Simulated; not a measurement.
Records of electronic-structure calculations.

**Simulated STM of Ir(211)**

The cell holds 12 atoms: 12 Ir. Cell: a = 2.715 Å, b = 6.651 Å, c = 25.622 Å, α = 90.0°, β = 90.0°, γ = 90.0°. Vacuum lies along c.

```
Ir
1.0
     2.71529    0.00000    0.00000
     0.00000    6.65108    0.00000
     0.00000    0.00000   25.62220
Ir
12
Direct
  0.50000 0.00000 0.33174
  0.00000 0.66667 0.36234
  0.50000 0.33333 0.39293
  0.00000 0.00000 0.42352
  0.50000 0.66216 0.45367
  0.00000 0.32900 0.48435
  0.50000 0.99956 0.51514
  0.00000 0.66812 0.54357
  0.50000 0.32911 0.57479
  0.00000 0.99622 0.60961
  0.50000 0.66506 0.63447
  0.00000 0.34148 0.66268
```

```
method                                                                : plane-wave DFT, PBE-D3(BJ), built-in PAW; Tersoff-Hamann images (and 3 further levels or steps)
program                                                               : unnamed code
settings of one run                                                   : cutoff 420 eV, 22×10×1 k-mesh, Fermi-Dirac occupations, smearing width 0.05 eV, surface Ir(211), biases (-0.1, -0.5, -1, 0.1, 0.5, 1) V, heights (2.5, 4) Å, PAW set soft 2
cost                                                                  : 6 runs, 13 min in all on 4 threads of AMD EPYC 7R13 (Zen 3), shared host (the runs of this entry)
notes                                                                 : The program’s warnings: xc potential rough in thin density. Windows of 0.1 eV or less hold few states of the mesh, so their images are sensitive to sampling. The in-plane cell was held at the value typed in, not relaxed. Spin-orbit coupling is left out, which matters for the bands of elements this heavy.
work function                                                         : 5.28 eV
filled states, sample bias -0.1 V, setpoint the mean density at 2.5 Å : corrugation 1.3 Å, highest over Ir
filled states, sample bias -0.1 V, setpoint the mean density at 4 Å   : corrugation 0.89 Å, highest over Ir
filled states, sample bias -0.5 V, setpoint the mean density at 4 Å   : corrugation 0.90 Å, highest over Ir
filled states, sample bias -1 V, setpoint the mean density at 2.5 Å   : corrugation 1.3 Å, highest over Ir
filled states, sample bias -1 V, setpoint the mean density at 4 Å     : corrugation 0.86 Å, highest over Ir
empty states, sample bias +0.1 V, setpoint the mean density at 2.5 Å  : corrugation 1.3 Å, highest over Ir
empty states, sample bias +0.1 V, setpoint the mean density at 4 Å    : corrugation 0.93 Å, highest over Ir
empty states, sample bias +0.5 V, setpoint the mean density at 2.5 Å  : corrugation 1.3 Å, highest over Ir
empty states, sample bias +0.5 V, setpoint the mean density at 4 Å    : corrugation 0.92 Å, highest over Ir
empty states, sample bias +1 V, setpoint the mean density at 4 Å      : corrugation 0.97 Å, highest over Ir
```

The bright spots lie over Ir in the filled states and over Ir in the empty states, with corrugations from 0.86 to 1.3 Å. Between 3 and 5 Å the density falls as exp(−2κz) with κ from 1.18 to 1.29 Å⁻¹, so the current drops by a factor of 11 to 13 per ångström.

[Logs are printed without paths, hosts, clocks, repeated set-up lines and the standing remarks that a program may print on its own settings, such as how far it seeks lower states.]

[Hosts, paths, dates, database ids (printed as entryN), source tags and the programs' standing remarks are cut or masked in the printed files.]
